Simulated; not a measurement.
## A GaN/AlN heterostructure: alignment and tunnelling

Wanted: offsets, T(E) and decay with thickness for GaN/AlN. The lead is GaN wurtzite(0001) and the layer set into it AlN wurtzite(0001), on a common net of side 3.175 Å (-1.4 % and +1.4 % against typed lattice constants near PBE's). Layer spacings come from each crystal relaxed along the normal on that net, and the joins take bond lengths estimated from both crystals. The first steps treat the bulk crystals alone. r2SCAN has lattice constants of its own, so the true strain differs.

Program: an electronic-structure code. Level of theory: r2SCAN DFT, plane waves, PAW files, in the first sound run; inputs show where later runs differ. Results are calculated unless marked as measured.

**1. Set-up**

It takes space group P6_3mc (No. 186, hexagonal). The conventional cell has a = 3.175 Å, b = 3.175 Å, c = 5.291 Å, α = 90.00°, β = 90.00°, γ = 120.00°. Ga has 4 N at 1.95 to 1.99 Å nearest. Nearest to N lie 4 Ga at 1.95 to 1.99 Å. Farther neighbours and most contacts between anions are not listed.

**2. Relaxing along the normal, strain -0.014, crystal GaN wurtzite(0001)**

The crystal is held to the common net and relaxed along the normal.

Contents of input.yaml:

```yaml
crystal:
  lattice:
    - [3.175, 0.0, 0.0]
    - [-1.5875, 2.749630657, 0.0]
    - [0.0, 0.0, 5.2912608696]
  atoms:
    - { symbol: Ga, position: [0.3333333333, 0.6666666667, 0.0] }
    - { symbol: "N", position: [0.3333333333, 0.6666666667, 0.377] }
    - { symbol: Ga, position: [0.6666666667, 0.3333333333, 0.5] }
    - { symbol: "N", position: [0.6666666667, 0.3333333333, 0.877] }
kpoints:
  mp_grid: { grid: [8, 8, 4] }
scf:
  occupations: { method: fixed }
  max_iter: 120
hamiltonian:
  xc: r2scan
output: {}
relax:
  f_tol: 0.01
  max_steps: 40
  cell: { fix: [a, b, angles] }
```

On the command line:

```sh
$ dft run input.yaml --threads 4 --pin off --max-ram 16384MiB --backend cpu --events-out ev --progress --plain --runs-dir out
```

Numbers of over 12 decimals in the logs are rounded to 6 here.

Log:

```text
Engine: dft, aarch64-unknown-linux-gnu
Pseudopotentials: kind: paw
Pseudopotential: Ga, paw, valence charge 13, recommended cutoff 500 eV (meta_gga), Ga.paw
Pseudopotential: N, paw, valence charge 5, recommended cutoff 500 eV (meta_gga), N.paw
Functional definition: r2SCAN
  parameter k0 = 0.174
  parameter k1 = 0.065
  parameter a1 = 4.9479
  exchange = r2scan_x(k0 = k0, k1 = k1, a1 = a1)
  correlation = r2scan_c
Crystal: 4 atoms, lattice volume = 46.193 Å³
Basis set: ecut = 500 eV, 1141 PW (Γ), exchange–correlation on 96×96×160 points (64 copies of the dense FFT grid, shifted against one another)
Bands: 22, of which v1, the nominal top of the filled ones, is band 18 counted from 1 (17 counted from 0)
Symmetry: 12 space group operations
Space group: P63mc (ITA 186), of the structure as read, at distance tolerance 3.6e-5 Å
k-points: 30 of 256 (time reversal used)
Non-local potential: Ga, projectors of the file, l = 0: 2, l = 1: 2, l = 2: 3, l = 3: 1
Non-local potential: N, projectors of the file, l = 0: 2, l = 1: 2, l = 2: 1
PAW form: soft (Blöchl's): semilocal exchange-correlation on the pseudo side does not see the compensation charge
PAW frozen core: Ga, regenerated for the run's functional (the file was generated under x = pbe(κ = 0.804, μ = 0.219515), c = pbe(β = 0.066725))
PAW frozen core: N, regenerated for the run's functional (the file was generated under x = pbe(κ = 0.804, μ = 0.219515), c = pbe(β = 0.066725))
PAW one-centre angular grid: Ga, 590 points (default); XC on 160 Gauss nodes
PAW one-centre angular grid: N, 302 points (default); XC on 160 Gauss nodes
Initial density: superposition of atomic densities (neutral atoms: chi_scale 0, normalization atom), corrected by the library's trained network
Initial wavefunctions: pseudopotential atomic-orbital guess
Functional: x = r2scan, c = r2scan; τ floored in thin density (d = 2e-4 eV/Å³)
SCF iter   1: F=—  HF=-8352.687969 eV  |F-HF|=—  |Δ(HF+E_count)|=         —  Δρ=1.25e-2  dr2=2.69e-2  dr2_τ=1.83e-1  ethr=1.77e-3  ⟨swp⟩=4.3  Hψ=2377  notcnv=0  defer=30
preconditioner: auto → Resta (q_TF=auto, 2.617 Å⁻¹)  ε∞=4.5  [insulator: Δε(μ)=2.137 eV  Ē_g=17.535 eV  n_scr=22 (ndim 8)  ℏωp=32.8 eV  f_vac=0.008  ε∞_Penn≈4.5]
SCF iter   2: F=—  HF=-8352.748388 eV  |F-HF|=—  |Δ(HF+E_count)|=   6.04e-2  Δρ=5.81e-3  dr2=9.45e-3  dr2_τ=3.07e-4  ethr=7.47e-5  ⟨swp⟩=2.8  Hψ=1542  notcnv=0  defer=58
SCF iter   3: F=—  HF=-8352.747873 eV  |F-HF|=—  |Δ(HF+E_count)|=   5.15e-4  Δρ=3.66e-3  dr2=2.64e-3  dr2_τ=8.81e-5  ethr=2.62e-5  ⟨swp⟩=3.0  Hψ=1205  notcnv=0  defer=60
SCF iter   4: F=—  HF=-8352.747886 eV  |F-HF|=—  |Δ(HF+E_count)|=   1.36e-5  Δρ=2.94e-4  dr2=2.18e-5  dr2_τ=8.41e-6  ethr=7.34e-6  ⟨swp⟩=3.0  Hψ=1212  notcnv=0  defer=60
SCF iter   5: F=—  HF=-8352.747914 eV  |F-HF|=—  |Δ(HF+E_count)|=   2.81e-5  Δρ=1.33e-4  dr2=4.34e-6  dr2_τ=4.57e-7  ethr=6.05e-8  ⟨swp⟩=2.1  Hψ=1140  notcnv=0  defer=2
SCF iter   6: F=—  HF=-8352.747919 eV  |F-HF|=—  |Δ(HF+E_count)|=   4.69e-6  Δρ=3.77e-5  dr2=6.89e-7  dr2_τ=3.24e-8  ethr=1.21e-8  ⟨swp⟩=2.7  Hψ=1200  notcnv=0  defer=7
SCF iter   7: F=—  HF=-8352.747919 eV  |F-HF|=—  |Δ(HF+E_count)|=   1.42e-8  Δρ=1.81e-5  dr2=1.49e-7  dr2_τ=9.32e-9  ethr=1.91e-9  ⟨swp⟩=2.1  Hψ=1189  notcnv=0  defer=5
SCF iter   8: F=-8352.747919 eV  HF=-8352.747919 eV  |F-HF|=1.74e-8  |Δ(HF+E_count)|=   2.35e-8  Δρ=8.16e-6  dr2=3.05e-8  dr2_τ=5.23e-10  ethr=2.78e-10  ⟨swp⟩=4.0  Hψ=2028  notcnv=0
SCF 1 converged in 8 iterations: F = -8352.747919 eV  dr2 = 3.05e-8
  greatest PAW one-centre occupation: 0.995 electrons in one spin orbital (limit 2), on the Ga atom at site 0 (counted from 0), in its partial waves of l = 2
relax step   1: F+E_penalty+E_count = -8352.74791909 eV  Δ(F+E_penalty+E_count) = +0.000e0 eV  max|allowed force component| = 1.968e-1 eV/Å  Δτ_max = 0.0000 Å  P = -2.764 GPa  Ω = 46.193 Å³  fix = [a, b, alpha, beta, gamma]  reactions: a +0.104, b +0.104 GPa  (8 SCF iters, dr2 threshold 1.00e-7 eV, accepted)
Crystal: 4 atoms, lattice volume = 45.492 Å³
Basis set: ecut = 500 eV, 1129 PW (Γ), exchange–correlation on 96×96×160 points (64 copies of the dense FFT grid, shifted against one another)
Initial density: handed on by an earlier stage of this run
Initial wavefunctions: those handed on with the density
iter 1 solved again at ethr=9.22e-6 eV; its pass at ethr=3.10e-3 eV (dr2=3.32e-3 eV) is discarded
SCF iter   1: F=—  HF=-8352.765208 eV  |F-HF|=—  |Δ(HF+E_count)|=         —  Δρ=2.98e-3  dr2=3.46e-3  dr2_τ=4.20e-3  ethr=9.22e-6  ⟨swp⟩=2.0  Hψ=3634  notcnv=0  defer=30
automatic band count: iteration 1 solves 21 bands in place of 22: the levels show a gap, and the empty bands left out lie too high to hold charge; the band table lists the bands solved (type scf.n_extra_bands for more)
preconditioner: auto → Resta (q_TF=auto, 2.624 Å⁻¹)  ε∞=4.8  [insulator: Δε(μ)=2.345 eV  Ē_g=16.992 eV  n_scr=22 (ndim 8)  ℏωp=33.0 eV  f_vac=0.009  ε∞_Penn≈4.8]
SCF iter   2: F=—  HF=-8352.769945 eV  |F-HF|=—  |Δ(HF+E_count)|=   4.74e-3  Δρ=1.48e-3  dr2=8.75e-4  dr2_τ=2.66e-5  ethr=9.22e-6  ⟨swp⟩=2.7  Hψ=1263  notcnv=0  defer=30
SCF iter   3: F=—  HF=-8352.769860 eV  |F-HF|=—  |Δ(HF+E_count)|=   8.44e-5  Δρ=4.92e-4  dr2=8.33e-5  dr2_τ=5.63e-6  ethr=2.43e-6  ⟨swp⟩=2.0  Hψ=901  notcnv=0  defer=30
SCF iter   4: F=—  HF=-8352.769867 eV  |F-HF|=—  |Δ(HF+E_count)|=   6.47e-6  Δρ=2.19e-4  dr2=2.32e-5  dr2_τ=2.27e-6  ethr=2.31e-7  ⟨swp⟩=2.0  Hψ=1172  notcnv=0  defer=16
SCF iter   5: F=—  HF=-8352.769859 eV  |F-HF|=—  |Δ(HF+E_count)|=   7.60e-6  Δρ=1.03e-4  dr2=6.42e-6  dr2_τ=1.03e-7  ethr=6.43e-8  ⟨swp⟩=2.2  Hψ=1114  notcnv=0  defer=4
SCF iter   6: F=-8352.769858 eV  HF=-8352.769858 eV  |F-HF|=5.91e-8  |Δ(HF+E_count)|=   8.15e-7  Δρ=2.20e-5  dr2=1.91e-7  dr2_τ=1.67e-8  ethr=1.11e-9  ⟨swp⟩=3.4  Hψ=2650  notcnv=0
SCF 2 converged in 6 iterations: F = -8352.769858 eV  dr2 = 1.91e-7
  greatest PAW one-centre occupation: 0.995 electrons in one spin orbital (limit 2), on the Ga atom at site 2 (counted from 0), in its partial waves of l = 2
relax step   2: F+E_penalty+E_count = -8352.76985825 eV  Δ(F+E_penalty+E_count) = -2.194e-2 eV  max|allowed force component| = 1.768e-1 eV/Å  Δτ_max = 0.0039 Å  P = +0.042 GPa  Ω = 45.492 Å³  energy of the carried Pulay correction = +4.291e-4 eV  fix = [a, b, alpha, beta, gamma]  reactions: a +1.356, b +1.356 GPa  (6 SCF iters, dr2 threshold 4.00e-7 eV, accepted)
Crystal: 4 atoms, lattice volume = 45.264 Å³
iter 1 solved again at ethr=1.13e-6 eV; its pass at ethr=3.10e-3 eV (dr2=4.07e-4 eV) is discarded
SCF iter   1: F=—  HF=-8352.772452 eV  |F-HF|=—  |Δ(HF+E_count)|=         —  Δρ=9.70e-4  dr2=4.25e-4  dr2_τ=7.55e-4  ethr=1.13e-6  ⟨swp⟩=2.0  Hψ=3062  notcnv=0  defer=29
automatic band count: iteration 1 solves 21 bands in place of 22: the levels show a gap, and the empty bands left out lie too high to hold charge; the band table lists the bands solved (type scf.n_extra_bands for more)
preconditioner: auto → Resta (q_TF=auto, 2.626 Å⁻¹)  ε∞=4.8  [insulator: Δε(μ)=2.385 eV  Ē_g=17.022 eV  n_scr=22 (ndim 8)  ℏωp=33.1 eV  f_vac=0.009  ε∞_Penn≈4.8]
SCF iter   2: F=—  HF=-8352.773022 eV  |F-HF|=—  |Δ(HF+E_count)|=   5.70e-4  Δρ=5.00e-4  dr2=1.10e-4  dr2_τ=2.95e-6  ethr=1.13e-6  ⟨swp⟩=2.0  Hψ=1230  notcnv=0  defer=30
SCF iter   3: F=—  HF=-8352.773009 eV  |F-HF|=—  |Δ(HF+E_count)|=   1.24e-5  Δρ=1.71e-4  dr2=9.74e-6  dr2_τ=7.88e-7  ethr=3.04e-7  ⟨swp⟩=2.8  Hψ=1153  notcnv=0  defer=26
SCF iter   4: F=—  HF=-8352.773008 eV  |F-HF|=—  |Δ(HF+E_count)|=   6.39e-7  Δρ=6.62e-5  dr2=1.95e-6  dr2_τ=2.34e-7  ethr=2.71e-8  ⟨swp⟩=2.0  Hψ=1145  notcnv=0  defer=7
SCF iter   5: F=—  HF=-8352.773008 eV  |F-HF|=—  |Δ(HF+E_count)|=   4.56e-7  Δρ=3.03e-5  dr2=5.72e-7  dr2_τ=5.14e-9  ethr=1.11e-9  ⟨swp⟩=4.8  Hψ=2547  notcnv=0
SCF iter   6: F=-8352.773008 eV  HF=-8352.773008 eV  |F-HF|=2.01e-9  |Δ(HF+E_count)|=   8.29e-8  Δρ=8.84e-6  dr2=3.84e-8  dr2_τ=2.30e-9  ethr=1.11e-9  ⟨swp⟩=4.0  Hψ=2374  notcnv=0
SCF 3 converged in 6 iterations: F = -8352.773008 eV  dr2 = 3.84e-8
relax step   3: F+E_penalty+E_count = -8352.77300793 eV  Δ(F+E_penalty+E_count) = -3.150e-3 eV  max|allowed force component| = 8.762e-2 eV/Å  Δτ_max = 0.0020 Å  P = +0.986 GPa  Ω = 45.264 Å³  energy of the carried Pulay correction = +5.699e-4 eV  fix = [a, b, alpha, beta, gamma]  reactions: a +1.537, b +1.537 GPa  (6 SCF iters, dr2 threshold 4.00e-7 eV, accepted)
[...]
relax step   4: F+E_penalty+E_count = -8352.77368173 eV  Δ(F+E_penalty+E_count) = -6.738e-4 eV  max|allowed force component| = 1.406e-4 eV/Å  Δτ_max = 0.0040 Å  P = +0.816 GPa  Ω = 45.298 Å³  energy of the carried Pulay correction = +5.490e-4 eV  fix = [a, b, alpha, beta, gamma]  reactions: a +1.181, b +1.181 GPa  (5 SCF iters, dr2 threshold 4.00e-7 eV, accepted)
[...]
relax step   5: F+E_penalty+E_count = -8352.77367873 eV  Δ(F+E_penalty+E_count) = +2.996e-6 eV  max|allowed force component| = 5.450e-5 eV/Å  Δτ_max = 0.0001 Å  P = +0.775 GPa  Ω = 45.307 Å³  energy of the carried Pulay correction = +5.433e-4 eV  fix = [a, b, alpha, beta, gamma]  reactions: a +1.161, b +1.161 GPa  (4 SCF iters, dr2 threshold 1.77e-8 eV, accepted)
Initial wavefunctions: pseudopotential atomic-orbital guess (no wavefunctions were taken with the density)
iter 1 solved again at ethr=2.55e-8 eV; its pass at ethr=3.10e-3 eV (dr2=9.18e-6 eV) is discarded
SCF iter   1: F=—  HF=-8352.773164 eV  |F-HF|=—  |Δ(HF+E_count)|=         —  Δρ=5.02e-5  dr2=2.49e-7  dr2_τ=3.68e-7  ethr=2.55e-8  ⟨swp⟩=3.0  Hψ=4363  notcnv=0  defer=59
preconditioner: auto → Resta (q_TF=auto, 2.626 Å⁻¹)  ε∞=4.6  [insulator: Δε(μ)=2.364 eV  Ē_g=17.554 eV  n_scr=22 (ndim 8)  ℏωp=33.1 eV  f_vac=0.010  ε∞_Penn≈4.6]
SCF iter   2: F=—  HF=-8352.773167 eV  |F-HF|=—  |Δ(HF+E_count)|=   3.72e-6  Δρ=3.24e-5  dr2=1.59e-7  dr2_τ=1.90e-8  ethr=6.92e-10  ⟨swp⟩=2.0  Hψ=1162  notcnv=0  defer=3
SCF iter   3: F=—  HF=-8352.773168 eV  |F-HF|=—  |Δ(HF+E_count)|=   7.20e-8  Δρ=6.99e-6  dr2=9.79e-9  dr2_τ=2.95e-9  ethr=4.43e-10  ⟨swp⟩=2.1  Hψ=1149  notcnv=0  defer=3
SCF iter   4: F=—  HF=-8352.773168 eV  |F-HF|=—  |Δ(HF+E_count)|=   9.72e-9  Δρ=1.53e-6  dr2=8.14e-10  dr2_τ=1.07e-10  ethr=2.72e-11  ⟨swp⟩=2.0  Hψ=1197  notcnv=0  defer=3
SCF iter   5: F=—  HF=-8352.773168 eV  |F-HF|=—  |Δ(HF+E_count)|=  7.49e-10  Δρ=5.40e-7  dr2=7.68e-11  dr2_τ=1.82e-12  ethr=2.26e-12  ⟨swp⟩=2.0  Hψ=1199  notcnv=0  defer=3
SCF iter   6: F=-8352.773168 eV  HF=-8352.773168 eV  |F-HF|=7.28e-12  |Δ(HF+E_count)|=  1.15e-10  Δρ=2.11e-7  dr2=1.58e-11  dr2_τ=2.16e-12  ethr=1.00e-12  ⟨swp⟩=4.2  Hψ=2412  notcnv=0
SCF 6 converged in 6 iterations: F = -8352.773168 eV  dr2 = 1.58e-11
relax step   6: F+E_penalty+E_count = -8352.77316754 eV  Δ(F+E_penalty+E_count) = +5.112e-4 eV  max|allowed force component| = 3.947e-6 eV/Å  Δτ_max = 0.0000 Å  P = +0.771 GPa  Ω = 45.307 Å³  fix = [a, b, alpha, beta, gamma]  reactions: a +1.159, b +1.159 GPa  stress off target by 6.42e-3 GPa on what of the cell is left free  SCF on the basis re-selected at this cell (its energy is not comparable with the rows above)  (6 SCF iters)
basis re-selected at this cell: Δ(F+E_penalty+E_count) = +5.112e-4 eV, ΔP = -0.005 GPa vs the last step (what re-selecting the basis moved, of the pressure what is left beyond the Pulay correction that the steps carried, after the strain that the cell walked since its last selection, with what the two solves' SCF thresholds leave and, on support functions, any second-order correction that the steps lacked; it is no m [...]
SCF converged after 6 iterations
Free energy (F): -8352.773168 eV
Harris-Foulkes:  -8352.773168 eV  (|F-HF|=7.28e-12)
Internal energy: -8352.773168 eV  (E = F + TS)
E sigma→0 (E₀):  -8352.773168 eV
Fermi energy:    9.554011 eV
--- Per-component energies (eV) ---
  E_band       = -27.748220
  E_kinetic    = 494.701694
  E_local      = -3897.707193  (includes V_loc(G=0)·N_el)
  E_nonlocal   = 952.992986
  E_hartree    = 1799.423146
  E_xc         = -243.676697
  E_vxc        = -287.441933  (∫ρ·V_xc dr)
  E_paw        = -4274.737915  (= ΣΔE_a)
  E_vpaw       = -904.828224  (= ΣTr[D̂ρ^β])
  E_aug_tail   = -0.000043  (compensation charges beyond the density's cutoff)
  E_vtau       = 15.688024  (kinetic-family band-sum trace: ∫τ·v_τ [+ j·A + Jᵃ·Aᵃ] dr)
  E_ewald      = -3182.403877
  E_core_change = -1.365269  (= ΣΔE_core)
  E_smearing   = -0.000000  (= −TS)
  E_closure    = 0.000000  (closes the sum)
  Σ components = -8352.773168   (vs F -8352.773168, Δ=0.00e0)
--- Forces (eV/Å), atoms counted from 1 ---
  atom   1  Ga     0.00000000     0.00000000    -0.00000086
  atom   2  N      0.00000000     0.00000000     0.00000703
  atom   3  Ga     0.00000000     0.00000000    -0.00000086
  atom   4  N      0.00000000    -0.00000000     0.00000703
  max |Σ_I F_I| component: 1.23e-5 eV/Å
--- Stress (GPa, compression-positive) ---
        1.159315      -0.000000       0.000000
        0.000000       1.159315       0.000000
        0.000000       0.000000      -0.006418
  P = ⅓ Tr σ = 0.7707 GPa (7.707 kbar)
--- Relaxed structure (5 steps of the walk, 5 accepted, 1 SCFs on fresh bases) ---
  F+E_penalty+E_count = -8352.77316754 eV   max|allowed force component| = 3.947e-6 eV/Å   (the final SCF, on the basis selected at the relaxed cell)
  cell:  # Å, volume = 45.3072 Å³
    - [3.175000, 0, 0.0]
    - [-1.587500, 2.749631, 0.0]
    - [0.0, 0.0, 5.189784]
  atoms:
    - { symbol: Ga, position: [0.333333, 0.666667, 0.000423175] }
    - { symbol: N, position: [0.333333, 0.666667, 0.376577] }
    - { symbol: Ga, position: [0.666667, 0.333333, 0.500423] }
    - { symbol: N, position: [0.666667, 0.333333, 0.876577] }
```

Wall time 11 s (4 threads of Arm Neoverse V1, shared host); peak memory 0.47 GiB; 39 s of CPU time.

Step by step:

| step | energy less that of the first step (eV) | largest force component (eV/Å) | pressure (GPa) | volume (Å³) |
| --- | --- | --- | --- | --- |
| 1 | 0.0000 | 0.1968 | -2.76 | 46.19 |
| 2 | -0.0219 | 0.1768 | 0.04 | 45.49 |
| 3 | -0.0251 | 0.0876 | 0.99 | 45.26 |
| 4 | -0.0258 | 0.0001 | 0.82 | 45.30 |
| 5 | -0.0258 | 0.0001 | 0.78 | 45.31 |
| 6* | -0.0252 | 0.0000 | 0.77 | 45.31 |

Relaxation steps marked * repeat the geometry before them on a plane-wave basis chosen anew for their cell, so energy and pressure can jump there.

The run keeps the 12 symmetry operations that it works with, so distortions that break them were not tested.

| conventional cell, symmetrised | before | after | change |
| --- | --- | --- | --- |
| a (Å) | 3.175 | 3.175 | -0.0 % |
| b (Å) | 3.175 | 3.175 | -0.0 % |
| c (Å) | 5.291 | 5.190 | -1.9 % |
| volume (Å³/atom) | 11.55 | 11.33 | -1.9 % |

The relaxed structure:

```xyz
4
Lattice="3.1750 0.0000 0.0000 -1.5875 2.7496 0.0000 0.0000 0.0000 5.1898" Properties=species:S:1:pos:R:3 pbc="T T T"
Ga    0.0000    1.8331    0.0022
N     0.0000    1.8331    1.9544
Ga    1.5875    0.9165    2.5971
N     1.5875    0.9165    4.5492
```

Numbers from this step:

```yaml
free_energy: -8352.7732 eV
fermi_energy: 9.554 eV
pressure: 0.7707 GPa
```

The cell shrank by 1.9 % in volume.

**3. The bulk crystal and its band edges, strain -0.014, crystal GaN wurtzite(0001)**

The band edges of this cell are searched, off the mesh as well.

Contents of input.yaml:

```yaml
crystal:
  lattice:
    - [3.175, 0.0, 0.0]
    - [-1.5875, 2.749630657, 0.0]
    - [0.0, 0.0, 5.1897842279]
  atoms:
    - { symbol: Ga, position: [0.3333333333, 0.6666666667, 0.0004231752] }
    - { symbol: "N", position: [0.3333333333, 0.6666666667, 0.3765768248] }
    - { symbol: Ga, position: [0.6666666667, 0.3333333333, 0.5004231752] }
    - { symbol: "N", position: [0.6666666667, 0.3333333333, 0.8765768248] }
kpoints:
  mp_grid: { grid: [12, 12, 6] }
  band_path: { path: [VBM, CBM], npoints: 24 }
scf:
  occupations: { method: fixed }
  max_iter: 120
hamiltonian:
  xc: r2scan
output:
  eigenvalues: true
checkpoint:
  write: GaN.run
  compress: false
  write_wavefunctions: false
```

Log:

```text
[...]
Crystal: 4 atoms, lattice volume = 45.307 Å³
Basis set: ecut = 500 eV, 1129 PW (Γ), exchange–correlation on 96×96×160 points (64 copies of the dense FFT grid, shifted against one another)
Bands: 22, of which v1, the nominal top of the filled ones, is band 18 counted from 1 (17 counted from 0)
Symmetry: 12 space group operations
[...]
k-points: 76 of 864 (time reversal used)
[...]
SCF iter   1: F=—  HF=-8352.710018 eV  |F-HF|=—  |Δ(HF+E_count)|=         —  Δρ=1.25e-2  dr2=2.67e-2  dr2_τ=1.94e-1  ethr=1.77e-3  ⟨swp⟩=4.4  Hψ=6041  notcnv=0  defer=85
[...]
SCF iter   7: F=-8352.773614 eV  HF=-8352.773614 eV  |F-HF|=5.84e-8  |Δ(HF+E_count)|=   1.17e-7  Δρ=1.50e-5  dr2=9.75e-8  dr2_τ=8.51e-9  ethr=2.78e-10  ⟨swp⟩=3.3  Hψ=6658  notcnv=0
SCF 1 converged in 7 iterations: F = -8352.773614 eV  dr2 = 9.75e-8
[...]
NSCF: frozen V_eff on 28 k-points
[...]
SCF converged after 7 iterations
Free energy (F): -8352.773614 eV
[...]
Internal energy: -8352.773614 eV  (E = F + TS)
E sigma→0 (E₀):  -8352.773614 eV
Fermi energy:    9.553950 eV
[...]
--- Band table (eV; the first three rows and the last of 76) ---
  k-point 0: bands = [... 14 lower, 8.4920, 9.4944, 9.5539, 9.5539, 11.9177, 14.4499, 19.5119, 20.2045]
  k-point 1: bands = [... 14 lower, 8.5599, 8.6919, 9.4796, 9.4796, 12.5920, 14.5001, 19.3071, 20.2341]
  k-point 2: bands = [... 14 lower, 8.7477, 8.7477, 9.2788, 9.2788, 13.6408, 14.5676, 18.8855, 19.3157]
  k-point 75: bands = [... 14 lower, 5.2287, 5.2287, 7.9947, 7.9947, 16.5761, 16.5761, 17.4179, 17.4179]
```

Wall time 7.6 s (4 threads); peak memory 0.48 GiB.

The column dr2 measures how far the density is from self-consistency, as an energy; F and HF (Harris–Foulkes) agree once it is small.

This step gave:

```
free energy         : -8352.7736 eV
gap on the k-mesh   : 2.364 eV
gap on path         : 2.364 eV, by band count; negative where bands overlap
edge places on path : 0, 0 1/A along the path
```

Levels at VBM (eV): -7.24, -1.06, -1.06, -0.06, 0.00, 0.00, 2.36, 4.90.

The searched edges give 2.36 eV, as on the mesh.

(Part 1 of 4 ends here.)

[Logs are printed without paths, hosts, clocks, repeated set-up lines and the standing remarks that a program may print on its own settings, such as how far it seeks lower states.]

[Hosts, paths, dates, database ids (printed as entryN), source tags and the programs' standing remarks are cut or masked in the printed files.]
